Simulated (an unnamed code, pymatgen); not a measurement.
**What cell gives these lines?**

The list is the powder pattern of one crystalline phase, taken with Cu Kα1 X-rays, λ = 1.54056 Å. It contains Se, Cu, Al and O. Its calculated density is 3.75 g/cm³.

Simulated with pymatgen: kinematic powder X-ray diffraction, neutral independent atoms without anomalous dispersion, Lorentz-polarisation factor of an unpolarised beam without monochromator; no thermal factor. Listed are lines of intensity 2 or more between 0° and 50°.

2θ in degrees (relative intensity): 17.276 (6.0), 17.446 (81), 18.484 (6.9), 22.135 (34), 28.322 (100), 30.358 (17), 31.083 (6.8), 34.961 (3.9), 35.313 (16), 35.516 (35), 37.389 (13), 42.072 (17), 43.784 (28), 45.155 (28), 45.369 (11), 47.036 (4.0), 47.243 (6.8), 48.762 (22), 48.900 (7.5), 49.030 (3.2)

**Task.** Index the lines, give the cell and say what the absences tell of the space group.

The lines index on orthorhombic axes, where 1/d² = h²/a² + k²/b² + l²/c². Least squares over the listed lines gives 1/a² = 0.033781, 1/b² = 0.028328 and 1/c² = 0.009691 Å⁻².

| 2θ (°) | 1/d² obs | hkl | 1/d² calc |
| --- | --- | --- | --- |
| 17.276 | 0.03802 | 011 | 0.03802 |
| 17.446 | 0.03876 | 002 | 0.03876 |
| 18.484 | 0.04347 | 101 | 0.04347 |
| 22.135 | 0.06211 | 110 | 0.06211 |
| 28.322 | 0.10088 | 112 | 0.10087 |
| 30.358 | 0.11555 | 013 | 0.11554 |
| 31.083 | 0.12099 | 103 | 0.12100 |
| 34.961 | 0.15207 | 022 | 0.15207 |
| 35.313 | 0.15505 | 004 | 0.15505 |
| 35.516 | 0.15678 | 121 | 0.15678 |
| 37.389 | 0.17315 | 211 | 0.17314 |
| 42.072 | 0.21716 | 114 | 0.21716 |
| 43.784 | 0.23431 | 123 | 0.23431 |
| 45.155 | 0.24844 | 220 | 0.24844 |
| 45.369 | 0.25067 | 213 | 0.25067 |
| 47.036 | 0.26837 | 024 | 0.26836 |
| 47.243 | 0.27060 | 015 | 0.27060 |
| 48.762 | 0.28720 | 222 | 0.28720 |
| 48.900 | 0.28873 | 130 | 0.28873 |
| 49.030 | 0.29017 | 204 | 0.29018 |

Cell: a = 5.4408 Å, b = 5.9415 Å, c = 10.1583 Å; volume 328.4 Å³. The axes may be named in another order, which changes the symbols below.

All indices obey h+k+l=2n, so the lattice is body-centred (I). The space group sets no further condition on zones or rows. Absences alone leave I222, I2_12_12_1, I2mm, Im2m, Imm2 and Immm; intensities must choose among them.

The cell's mass is ρV/1.6605 = 742 u, which 4 × AlCuSeO (185.49 u each) matches.

The structure behind the pattern is AlCuSeO in I2_12_12_1 (no. 24):

| site | atom | x | y | z |
| --- | --- | --- | --- | --- |
| 4a | Se | 0.1908 | 0 | 3/4 |
| 4c | Cu | 1/2 | 1/4 | 0.7044 |
| 4c | Al | 0 | 3/4 | 0.5819 |
| 4b | O | 3/4 | 0.1429 | 0 |

The structure is made up (other elements in a known structure type) and was relaxed with DFT (PBE) in that symmetry; it need not be stable.

Run times and hardware (AlCuSeO), all on 4 threads of Arm Neoverse V2, shared host:

| program | run | level | atoms | k-mesh | cutoff | wall time |
| --- | --- | --- | --- | --- | --- | --- |
| pymatgen | X-ray powder pattern | – | – | – | – | 1.7 s |
| unnamed code | cell relaxation | PBE, spin-polarised | 8 | 8×8×8 | 420 eV | 15 min |

[A formula made up here can match a known compound.]
